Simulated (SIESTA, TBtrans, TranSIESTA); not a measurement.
# Si chain with one bond drawn out by 0.3 Å: electron transport, first of a series

Aim: the trend of the conductance over a series that starts from Si chain with one bond drawn out by 0.3 Å. The current runs along the third cell vector; the first and last atoms are layers of the leads.

Method: PBE, numerical atomic orbitals (SZP), PseudoDojo norm-conserving files converted to PSML; Green functions with half-infinite leads, in the first sound run; inputs show where later runs differ, in SIESTA 5.4.2, TranSIESTA 5.4.2 and TBtrans 5.4.2.

Report form: the programs' logs are mostly left out.

### Step 1. The structure

The cell holds 12 atoms: 12 Si. Its edges and angles: a = 9.000 Å, b = 9.000 Å, c = 26.700 Å, α = 90.0°, β = 90.0°, γ = 90.0°. Regions: left electrode layer, 4 atoms (4 Si); scattering region, 4 atoms (4 Si); right electrode layer, 4 atoms (4 Si). Vacuum lies along a and b. The structure's axis is c.

Coordinates:

```xyz
12
Lattice="9.0000 0.0000 0.0000 0.0000 9.0000 0.0000 0.0000 0.0000 26.7000" Properties=species:S:1:pos:R:3
Si    4.5000    4.5000    1.1000
Si    4.5000    4.5000    3.3000
Si    4.5000    4.5000    5.5000
Si    4.5000    4.5000    7.7000
Si    4.5000    4.5000    9.9000
Si    4.5000    4.5000   12.1000
Si    4.5000    4.5000   14.6000
Si    4.5000    4.5000   16.8000
Si    4.5000    4.5000   19.0000
Si    4.5000    4.5000   21.2000
Si    4.5000    4.5000   23.4000
Si    4.5000    4.5000   25.6000
```

### Step 2. One principal layer of the lead

First the electrode alone: a periodic run of one principal layer, saved for the self-energies. Its Fermi level is the reference for all that follows.

ELEC.fdf

```
SystemLabel ELEC
NumberOfAtoms 4
NumberOfSpecies 1
%block ChemicalSpeciesLabel
  1 14 Si
%endblock ChemicalSpeciesLabel
LatticeConstant 1.0 Ang
%block LatticeVectors
  9.000000 0.000000 0.000000
  0.000000 9.000000 0.000000
  0.000000 0.000000 8.800000
%endblock LatticeVectors
AtomicCoordinatesFormat Ang
%block AtomicCoordinatesAndAtomicSpecies
  4.500000 4.500000 1.100000 1
  4.500000 4.500000 3.300000 1
  4.500000 4.500000 5.500000 1
  4.500000 4.500000 7.700000 1
%endblock AtomicCoordinatesAndAtomicSpecies
XC.Functional GGA
XC.Authors PBE
PAO.BasisSize SZP
PAO.EnergyShift 0.01 Ry
PAO.SplitNorm 0.15
Mesh.Cutoff 250 Ry
ElectronicTemperature 300 K
Spin non-polarized
MaxSCFIterations 200
SCF.MustConverge true
SCF.DM.Tolerance 0.0001
SCF.H.Tolerance 0.001 eV
SCF.Mixer.Method Pulay
SCF.Mixer.Weight 0.1
SCF.Mixer.History 10
WriteMullikenPop 1
%block kgrid.MonkhorstPack
  1 0 0 0.0
  0 1 0 0.0
  0 0 36 0.0
%endblock kgrid.MonkhorstPack
Diag.ParallelOverK true
TS.HS.Save true
TS.DE.Save true
```

Command:

```console
OMP_NUM_THREADS=1 mpirun -n 2 siesta ELEC.fdf > s0.lead.out
```

It took 3.8 s on 2 MPI ranks of Arm Neoverse V2, shared host; peak memory 0.42 GiB.

Numbers from this step:

```
free energy                                    : -449.6627 eV
Fermi energy                                   : -5.330 eV
orbitals                                       : 36
largest coupling past the next principal layer : 0 eV
```

SIESTA lists orbital radii in bohr. The longest on the lead's atoms, 6.84 bohr, is 3.62 Å, so two such orbitals overlap up to 7.24 Å; the nearest atoms of layers two apart are 11.00 Å apart. The projectors of the pseudopotentials let the Hamiltonian reach a little farther than the overlap.

The open system couples each principal layer to its neighbours alone. The stored Hamiltonian has no element past the next layer.

### Step 3. Self-consistent junction, 0 V, case stretch 0.3 Å

This step: PBE, numerical atomic orbitals (SZP), PseudoDojo norm-conserving files converted to PSML; open system by non-equilibrium Green functions (TranSIESTA 5.4.2).

The scattering region is made self-consistent with the leads attached; the density comes from a contour in the complex plane, and the charge is free to flow in or out.

DEV.fdf

```
SystemLabel DEV
NumberOfAtoms 12
NumberOfSpecies 1
%block ChemicalSpeciesLabel
  1 14 Si
%endblock ChemicalSpeciesLabel
LatticeConstant 1.0 Ang
%block LatticeVectors
  9.000000 0.000000 0.000000
  0.000000 9.000000 0.000000
  0.000000 0.000000 26.700000
%endblock LatticeVectors
AtomicCoordinatesFormat Ang
%block AtomicCoordinatesAndAtomicSpecies
  4.500000 4.500000 1.100000 1
  4.500000 4.500000 3.300000 1
  4.500000 4.500000 5.500000 1
  4.500000 4.500000 7.700000 1
  4.500000 4.500000 9.900000 1
  4.500000 4.500000 12.100000 1
  4.500000 4.500000 14.600000 1
  4.500000 4.500000 16.800000 1
  4.500000 4.500000 19.000000 1
  4.500000 4.500000 21.200000 1
  4.500000 4.500000 23.400000 1
  4.500000 4.500000 25.600000 1
%endblock AtomicCoordinatesAndAtomicSpecies
XC.Functional GGA
XC.Authors PBE
PAO.BasisSize SZP
PAO.EnergyShift 0.01 Ry
PAO.SplitNorm 0.15
Mesh.Cutoff 250 Ry
ElectronicTemperature 300 K
Spin non-polarized
MaxSCFIterations 200
SCF.MustConverge true
SCF.DM.Tolerance 0.002
SCF.H.Tolerance 0.03 eV
TS.SCF.DM.Tolerance 0.0001
TS.SCF.H.Tolerance 2.205e-04 Ry
SCF.Mixer.Method Pulay
SCF.Mixer.Weight 0.1
SCF.Mixer.History 10
WriteMullikenPop 1
%block kgrid.MonkhorstPack
  1 0 0 0.0
  0 1 0 0.0
  0 0 6 0.0
%endblock kgrid.MonkhorstPack
%block TS.Elecs
  Left
  Right
%endblock TS.Elecs
%block TS.Elec.Left
  HS ELEC.TSHS
  DM-init bulk
  chemical-potential Left
  semi-inf-direction -A3
  electrode-position 1
  bulk true
  Eta 0.0001 eV
  Out-of-core true
  tbt.Out-of-core false
%endblock TS.Elec.Left
%block TS.Elec.Right
  HS ELEC.TSHS
  DM-init bulk
  chemical-potential Right
  semi-inf-direction +A3
  electrode-position end -1
  bulk true
  Eta 0.0001 eV
  Out-of-core true
  tbt.Out-of-core false
%endblock TS.Elec.Right
%block TS.ChemPots
  Left
  Right
%endblock TS.ChemPots
%block TS.ChemPot.Left
  mu V/2
  contour.eq
    begin
      C-Left
      T-Left
    end
%endblock TS.ChemPot.Left
%block TS.Contour.C-Left
  part circle
  from -30.0 eV + V/2 to -10 kT + V/2
  points 25
  method g-legendre
%endblock TS.Contour.C-Left
%block TS.Contour.T-Left
  part tail
  from prev to inf
  points 10
  method g-fermi
%endblock TS.Contour.T-Left
%block TS.ChemPot.Right
  mu -V/2
  contour.eq
    begin
      C-Right
      T-Right
    end
%endblock TS.ChemPot.Right
%block TS.Contour.C-Right
  part circle
  from -30.0 eV - V/2 to -10 kT - V/2
  points 25
  method g-legendre
%endblock TS.Contour.C-Right
%block TS.Contour.T-Right
  part tail
  from prev to inf
  points 10
  method g-fermi
%endblock TS.Contour.T-Right
TS.Elecs.Neglect.Principal true
TS.Contours.Eq.Pole 2.5 eV
%block TS.Contours.nEq
  neq
%endblock TS.Contours.nEq
%block TS.Contour.nEq.neq
  part line
  from -|V|/2 - 5 kT to |V|/2 + 5 kT
  delta 0.02 eV
  method mid-rule
%endblock TS.Contour.nEq.neq
SaveElectrostaticPotential true
DM.UseSaveDM true
SolutionMethod transiesta
TS.Voltage 0 eV
TS.SCF.dQ.Converge false
TS.Contours.nEq.Eta 0.005 eV
```

Command:

```console
OMP_NUM_THREADS=1 mpirun -n 2 siesta DEV.fdf > s0.scf0.out
```

Elapsed: 16 s, on 2 MPI ranks; peak memory 0.63 GiB.

Numbers from this step:

```yaml
orbitals: 108
excess_charge_of_the_open_region: -0.0109 e
```

The open region is not held to a fixed charge; it ends 0.011 electron under neutrality, which is small. The largest force on an atom between the electrode layers and over 3 Å from them is 1.6 eV/Å, so this geometry lies well off its minimum at this level.

### Step 4. Transmission at zero bias, case stretch 0.3 Å

This step: PBE, numerical atomic orbitals (SZP), PseudoDojo norm-conserving files converted to PSML; open system by non-equilibrium Green functions (TBtrans 5.4.2).

T(E) comes from the Green function of the saved Hamiltonian with both leads attached, energy by energy.

TBT.fdf

```
TS.Voltage 0 eV
%block TBT.k
  1 0 0 0.0
  0 1 0 0.0
  0 0 1 0.0
%endblock TBT.k
%block TBT.Contour.line
  from -2.0125 eV to 2.0125 eV
  delta 0.025 eV
  method mid-rule
%endblock TBT.Contour.line
TBT.T.Bulk true
TBT.DOS.Gf true
TBT.T.Eig 3
TBT.Elecs.Eta 0.0001 eV
TBT.DOS.A true
TBT.Current.Orb true
%include DEV.fdf
```

Command:

```console
OMP_NUM_THREADS=1 mpirun -n 2 tbtrans TBT.fdf > s0.tbt0.out
```

Elapsed: 1.1 s, on 2 MPI ranks; peak memory 0.17 GiB.

This step gave:

| Quantity | Value |
| --- | --- |
| transmission at the Fermi level | 2.637 |
| open channels of the lead | 2.999 |
| conductance | 2.636 G₀ |
| thermopower | -0.3179 μV/K |

One spin; set to 0 where a lead has no channel. Transmission against energy, zero at the Fermi level:

| energy (eV) | transmission |
| --- | --- |
| -2.000 | 0 |
| -1.900 | 0 |
| -1.800 | 0 |
| -1.700 | 0 |
| -1.600 | 0 |
| -1.500 | 0 |
| -1.400 | 0 |
| -1.300 | 0.00784 |
| -1.200 | 0.42 |
| -1.100 | 0.788 |
| -1.000 | 1.48 |
| -0.900 | 1.90 |
| -0.800 | 2.14 |
| -0.700 | 2.30 |
| -0.600 | 2.41 |
| -0.500 | 2.49 |
| -0.400 | 2.54 |
| -0.300 | 2.58 |
| -0.200 | 2.60 |
| -0.100 | 2.62 |
| 0.000 | 2.64 |
| 0.100 | 2.65 |
| 0.200 | 2.65 |
| 0.300 | 2.66 |
| 0.400 | 2.66 |
| 0.500 | 2.66 |
| 0.600 | 2.66 |
| 0.700 | 2.66 |
| 0.800 | 2.66 |
| 0.900 | 2.66 |
| 1.000 | 2.66 |
| 1.100 | 2.66 |
| 1.200 | 2.66 |
| 1.300 | 2.66 |
| 1.400 | 2.66 |
| 1.500 | 2.66 |
| 1.600 | 2.66 |
| 1.700 | 2.66 |
| 1.800 | 2.67 |
| 1.900 | 2.67 |
| 2.000 | 2.67 |

Mulliken DOS an atom, one spin over height of the atomic layer and energy from the Fermi level.

log10 of the mean of each cell in states/eV. Values, 12 rows by 4 columns:
```
-0.6 -0.5 -0.5 -0.6
-0.6 -0.5 -0.5 -0.6
-0.6 -0.4 -0.4 -0.6
-0.6 -0.4 -0.4 -0.6
-0.6 -0.4 -0.4 -0.6
-0.5 -0.3 -0.3 -0.5
-0.4 -0.2 -0.2 -0.4
-0.3 -0.2 -0.2 -0.3
-0.1 -0.1 -0.1 -0.1
-0.1 -0.3 -0.3 -0.1
-4.1 -4.3 -4.3 -4.1
-4.8 -5.0 -5.0 -4.8
```
Columns: height of the atomic layer (Å) from 9.9 to 16.8 (not evenly spaced); rows upwards: energy from the Fermi level (eV) from -2 to 2.

One spin. Table of open channels of the lead by energy, zero at the Fermi level:

| energy (eV) | open channels of the lead |
| --- | --- |
| -1.400 | 4.0e-8 |
| -1.300 | 1.98 |
| -1.200 | 2.00 |
| -1.100 | 2.00 |
| -1.000 | 3.00 |
| -0.900 | 3.00 |
| -0.800 | 3.00 |
| -0.700 | 3.00 |
| -0.600 | 3.00 |
| -0.500 | 3.00 |
| -0.400 | 3.00 |
| -0.300 | 3.00 |
| -0.200 | 3.00 |
| -0.100 | 3.00 |
| 0.000 | 3.00 |
| 0.100 | 3.00 |
| 0.200 | 3.00 |
| 0.300 | 3.00 |
| 0.400 | 3.00 |
| 0.500 | 3.00 |
| 0.600 | 3.00 |
| 0.700 | 3.00 |
| 0.800 | 3.00 |
| 0.900 | 3.00 |
| 1.000 | 3.00 |
| 1.100 | 3.00 |
| 1.200 | 3.00 |
| 1.300 | 3.00 |
| 1.400 | 3.00 |
| 1.500 | 3.00 |
| 1.600 | 3.00 |
| 1.700 | 3.00 |
| 1.800 | 3.00 |
| 1.900 | 3.00 |
| 2.000 | 3.00 |

One spin; device region. Density of states, device against energy, zero at the Fermi level; read off at these points:

| energy (eV) | density of states, device (states/eV) |
| --- | --- |
| -1.50 | 1.8e-4 |
| -1.40 | 4.2e-4 |
| -1.30 | 0.492 |
| -1.20 | 3.01 |
| -1.10 | 3.42 |
| -1.02 | 3.69 |
| -1.00 | 3.68 |
| -0.90 | 3.42 |
| -0.80 | 3.11 |
| -0.70 | 2.81 |
| -0.60 | 2.56 |
| -0.50 | 2.34 |
| -0.40 | 2.16 |
| -0.30 | 2.01 |
| -0.20 | 1.89 |
| -0.10 | 1.78 |
| 0.00 | 1.69 |
| 0.10 | 1.61 |
| 0.20 | 1.54 |
| 0.30 | 1.48 |
| 0.40 | 1.43 |
| 0.50 | 1.38 |
| 0.60 | 1.35 |
| 0.70 | 1.31 |
| 0.80 | 1.29 |
| 0.90 | 1.26 |
| 1.00 | 1.24 |
| 1.10 | 1.23 |
| 1.20 | 1.21 |
| 1.30 | 1.20 |
| 1.40 | 1.19 |
| 1.50 | 1.18 |
| 1.60 | 1.18 |
| 1.70 | 1.18 |
| 1.80 | 1.17 |
| 1.90 | 1.17 |
| 2.00 | 1.17 |

Eigenchannel transmission against energy, zero at the Fermi level:

| energy (eV) | channel 1 | channel 2 | channel 3 |
| --- | --- | --- | --- |
| -1.400 | 3.0e-8 | 1.0e-9 | 1.0e-9 |
| -1.300 | 0.00392 | 0.00392 | 1.2e-7 |
| -1.200 | 0.210 | 0.210 | 2.3e-6 |
| -1.100 | 0.394 | 0.394 | 3.0e-6 |
| -1.000 | 0.541 | 0.541 | 0.398 |
| -0.900 | 0.649 | 0.649 | 0.600 |
| -0.800 | 0.726 | 0.726 | 0.690 |
| -0.700 | 0.781 | 0.781 | 0.741 |
| -0.600 | 0.818 | 0.818 | 0.774 |
| -0.500 | 0.845 | 0.845 | 0.797 |
| -0.400 | 0.863 | 0.863 | 0.814 |
| -0.300 | 0.875 | 0.875 | 0.827 |
| -0.200 | 0.883 | 0.883 | 0.837 |
| -0.100 | 0.889 | 0.889 | 0.846 |
| 0.000 | 0.892 | 0.892 | 0.853 |
| 0.100 | 0.894 | 0.894 | 0.859 |
| 0.200 | 0.894 | 0.894 | 0.864 |
| 0.300 | 0.894 | 0.894 | 0.868 |
| 0.400 | 0.893 | 0.893 | 0.872 |
| 0.500 | 0.892 | 0.892 | 0.876 |
| 0.600 | 0.890 | 0.890 | 0.879 |
| 0.700 | 0.889 | 0.889 | 0.882 |
| 0.800 | 0.887 | 0.887 | 0.885 |
| 0.900 | 0.887 | 0.886 | 0.886 |
| 1.000 | 0.890 | 0.884 | 0.884 |
| 1.100 | 0.892 | 0.883 | 0.883 |
| 1.200 | 0.894 | 0.882 | 0.882 |
| 1.300 | 0.896 | 0.881 | 0.881 |
| 1.400 | 0.898 | 0.881 | 0.881 |
| 1.500 | 0.900 | 0.880 | 0.880 |
| 1.600 | 0.902 | 0.880 | 0.880 |
| 1.700 | 0.904 | 0.880 | 0.880 |
| 1.800 | 0.905 | 0.880 | 0.880 |
| 1.900 | 0.907 | 0.881 | 0.881 |
| 2.000 | 0.909 | 0.882 | 0.882 |

The conductance is 2.64 G0. The largest eigenchannels at the Fermi level pass 0.89, 0.89 and 0.85. By hand: With G0 = 2e²/h = 77.48 µS, G = 2.64 × 77.48 µS = 204 µS, a resistance of 4.90 kΩ. Mott's formula S = −(π²k²T/3e) d ln T/dE has the factor 7.33 µV/K × eV at 300 K; T(−0.05 eV) = 2.631 and T(+0.05 eV) = 2.642 give a slope of 0.0428 per eV and S ≈ -0.314 µV/K, against -0.318 from the full integral. The shot noise follows from the channels: F = ΣT(1 − T)/ΣT = 0.318 / 2.64 = 0.12.

### Step 5. The junction at zero bias, case stretch 0.7 Å

This step: PBE, numerical atomic orbitals (SZP), PseudoDojo norm-conserving files converted to PSML; open system by non-equilibrium Green functions (TranSIESTA 5.4.2).

Changed here: stretch 0.7 Å.

DEV.fdf: that of step 3 with these lines changed.

```diff
@@ -10,3 +10,3 @@
   0.000000 9.000000 0.000000
-  0.000000 0.000000 26.700000
+  0.000000 0.000000 27.100000
 %endblock LatticeVectors
@@ -20,8 +20,8 @@
   4.500000 4.500000 12.100000 1
-  4.500000 4.500000 14.600000 1
-  4.500000 4.500000 16.800000 1
-  4.500000 4.500000 19.000000 1
-  4.500000 4.500000 21.200000 1
-  4.500000 4.500000 23.400000 1
-  4.500000 4.500000 25.600000 1
+  4.500000 4.500000 15.000000 1
+  4.500000 4.500000 17.200000 1
+  4.500000 4.500000 19.400000 1
+  4.500000 4.500000 21.600000 1
+  4.500000 4.500000 23.800000 1
+  4.500000 4.500000 26.000000 1
 %endblock AtomicCoordinatesAndAtomicSpecies
```

Command:

```console
OMP_NUM_THREADS=1 mpirun -n 2 siesta DEV.fdf > s1.scf0.out
```

The job ended after 21 s (2 MPI ranks; peak memory 0.67 GiB).

The open region is not held to a fixed charge; it ends 0.020 electron under neutrality, which is small. The largest force on an atom between the electrode layers and over 3 Å from them is 1.4 eV/Å, so this geometry lies well off its minimum at this level.

### Step 6. T(E) at 0 V, case stretch 0.7 Å

This step: PBE, numerical atomic orbitals (SZP), PseudoDojo norm-conserving files converted to PSML; open system by non-equilibrium Green functions (TBtrans 5.4.2).

TBT.fdf is that of step 4.

Command:

```console
OMP_NUM_THREADS=1 mpirun -n 2 tbtrans TBT.fdf > s1.tbt0.out
```

The job ended after 1.1 s (2 MPI ranks; peak memory 0.18 GiB).

One spin; set to 0 where a lead has no channel. Transmission against energy, zero at the Fermi level:

energy (eV), transmission and a bar:
```
   -2.000       0.00 
   -1.800       0.00 
   -1.600       0.00 
   -1.400       0.00 
   -1.200       0.05 #
   -1.000       0.31 ######
   -0.800       0.72 #############
   -0.600       1.05 ###################
   -0.400       1.29 #######################
   -0.200       1.43 ##########################
    0.000       1.51 ###########################
    0.200       1.55 ############################
    0.400       1.57 ############################
    0.600       1.58 ############################
    0.800       1.58 ############################
    1.000       1.59 ############################
    1.200       1.59 #############################
    1.400       1.61 #############################
    1.600       1.62 #############################
    1.800       1.64 ##############################
    2.000       1.67 ##############################
```

The conductance is 1.51 G0, 0.57 times that of the case stretch 0.3 Å. The largest eigenchannels at the Fermi level pass 0.51, 0.51 and 0.50.

### Step 7. The junction at zero bias, case stretch 1.2 Å

This step: PBE, numerical atomic orbitals (SZP), PseudoDojo norm-conserving files converted to PSML; open system by non-equilibrium Green functions (TranSIESTA 5.4.2).

Changed here: stretch 1.2 Å.

DEV.fdf: that of step 5 with these lines changed.

```diff
@@ -10,3 +10,3 @@
   0.000000 9.000000 0.000000
-  0.000000 0.000000 27.100000
+  0.000000 0.000000 27.600000
 %endblock LatticeVectors
@@ -20,8 +20,8 @@
   4.500000 4.500000 12.100000 1
-  4.500000 4.500000 15.000000 1
-  4.500000 4.500000 17.200000 1
-  4.500000 4.500000 19.400000 1
-  4.500000 4.500000 21.600000 1
-  4.500000 4.500000 23.800000 1
-  4.500000 4.500000 26.000000 1
+  4.500000 4.500000 15.500000 1
+  4.500000 4.500000 17.700000 1
+  4.500000 4.500000 19.900000 1
+  4.500000 4.500000 22.100000 1
+  4.500000 4.500000 24.300000 1
+  4.500000 4.500000 26.500000 1
 %endblock AtomicCoordinatesAndAtomicSpecies
```

Command:

```console
OMP_NUM_THREADS=1 mpirun -n 2 siesta DEV.fdf > s2.scf0.out
```

Wall time 23 s (2 MPI ranks); peak memory 0.67 GiB.

The open region is not held to a fixed charge; it ends 0.034 electron under neutrality, which can shift levels. The largest force on an atom between the electrode layers and over 3 Å from them is 1.0 eV/Å, so this geometry lies well off its minimum at this level.

### Step 8. T(E) at 0 V, case stretch 1.2 Å

This step: PBE, numerical atomic orbitals (SZP), PseudoDojo norm-conserving files converted to PSML; open system by non-equilibrium Green functions (TBtrans 5.4.2).

TBT.fdf is that of step 6.

Command:

```console
OMP_NUM_THREADS=1 mpirun -n 2 tbtrans TBT.fdf > s2.tbt0.out
```

Elapsed: 1.1 s, on 2 MPI ranks; peak memory 0.19 GiB.

One spin; set to 0 where a lead has no channel. The transmission by energy, zero at the Fermi level:

| energy (eV) | transmission |
| --- | --- |
| -2.000 | 0 |
| -1.900 | 0 |
| -1.800 | 0 |
| -1.700 | 0 |
| -1.600 | 0 |
| -1.500 | 0 |
| -1.400 | 0 |
| -1.300 | 9.1e-5 |
| -1.200 | 0.00659 |
| -1.100 | 0.0173 |
| -1.000 | 0.0622 |
| -0.900 | 0.119 |
| -0.800 | 0.174 |
| -0.700 | 0.230 |
| -0.600 | 0.284 |
| -0.500 | 0.336 |
| -0.400 | 0.382 |
| -0.300 | 0.422 |
| -0.200 | 0.455 |
| -0.100 | 0.482 |
| 0.000 | 0.503 |
| 0.100 | 0.520 |
| 0.200 | 0.533 |
| 0.300 | 0.543 |
| 0.400 | 0.552 |
| 0.500 | 0.559 |
| 0.600 | 0.566 |
| 0.700 | 0.573 |
| 0.800 | 0.580 |
| 0.900 | 0.587 |
| 1.000 | 0.595 |
| 1.100 | 0.603 |
| 1.200 | 0.612 |
| 1.300 | 0.621 |
| 1.400 | 0.631 |
| 1.500 | 0.642 |
| 1.600 | 0.653 |
| 1.700 | 0.665 |
| 1.800 | 0.678 |
| 1.900 | 0.692 |
| 2.000 | 0.706 |

The conductance is 0.503 G0, 0.19 times that of the case stretch 0.3 Å. The largest eigenchannels at the Fermi level pass 0.21, 0.14 and 0.14.

### Step 9. The junction at zero bias, case stretch 1.8 Å

This step: PBE, numerical atomic orbitals (SZP), PseudoDojo norm-conserving files converted to PSML; open system by non-equilibrium Green functions (TranSIESTA 5.4.2).

Changed here: stretch 1.8 Å.

DEV.fdf: that of step 7 with these lines changed.

```diff
@@ -10,3 +10,3 @@
   0.000000 9.000000 0.000000
-  0.000000 0.000000 27.600000
+  0.000000 0.000000 28.200000
 %endblock LatticeVectors
@@ -20,8 +20,8 @@
   4.500000 4.500000 12.100000 1
-  4.500000 4.500000 15.500000 1
-  4.500000 4.500000 17.700000 1
-  4.500000 4.500000 19.900000 1
-  4.500000 4.500000 22.100000 1
-  4.500000 4.500000 24.300000 1
-  4.500000 4.500000 26.500000 1
+  4.500000 4.500000 16.100000 1
+  4.500000 4.500000 18.300000 1
+  4.500000 4.500000 20.500000 1
+  4.500000 4.500000 22.700000 1
+  4.500000 4.500000 24.900000 1
+  4.500000 4.500000 27.100000 1
 %endblock AtomicCoordinatesAndAtomicSpecies
```

Command:

```console
OMP_NUM_THREADS=1 mpirun -n 2 siesta DEV.fdf > s3.scf0.out
```

It took 23 s on 2 MPI ranks; peak memory 0.64 GiB.

The open region is not held to a fixed charge; it ends 0.039 electron under neutrality, which can shift levels.

### Step 10. T(E) at 0 V, case stretch 1.8 Å

This step: PBE, numerical atomic orbitals (SZP), PseudoDojo norm-conserving files converted to PSML; open system by non-equilibrium Green functions (TBtrans 5.4.2).

TBT.fdf is that of step 8.

Command:

```console
OMP_NUM_THREADS=1 mpirun -n 2 tbtrans TBT.fdf > s3.tbt0.out
```

Wall time 1.1 s (2 MPI ranks); peak memory 0.19 GiB.

One spin; set to 0 where a lead has no channel. Transmission against energy, zero at the Fermi level:

| energy (eV) | transmission |
| --- | --- |
| -2.000 | 0 |
| -1.800 | 0 |
| -1.600 | 0 |
| -1.400 | 0 |
| -1.200 | 7.8e-4 |
| -1.000 | 0.0107 |
| -0.800 | 0.0330 |
| -0.600 | 0.0549 |
| -0.400 | 0.0757 |
| -0.200 | 0.0935 |
| 0.000 | 0.107 |
| 0.200 | 0.119 |
| 0.400 | 0.128 |
| 0.600 | 0.137 |
| 0.800 | 0.146 |
| 1.000 | 0.155 |
| 1.200 | 0.165 |
| 1.400 | 0.176 |
| 1.600 | 0.188 |
| 1.800 | 0.201 |
| 2.000 | 0.216 |

The conductance is 0.107 G0, 0.041 times that of the case stretch 0.3 Å. The largest eigenchannels at the Fermi level pass 0.062, 0.023 and 0.023. The thermopower is negative, since T(E) rises through the Fermi level.

(Continued in part 2 of 2.)

[Logs are printed without paths, hosts, clocks, repeated set-up lines and the standing remarks that a program may print on its own settings, such as how far it seeks lower states.]

[Hosts, paths, dates, database ids (printed as entryN), source tags and the programs' standing remarks are cut or masked in the printed files.]
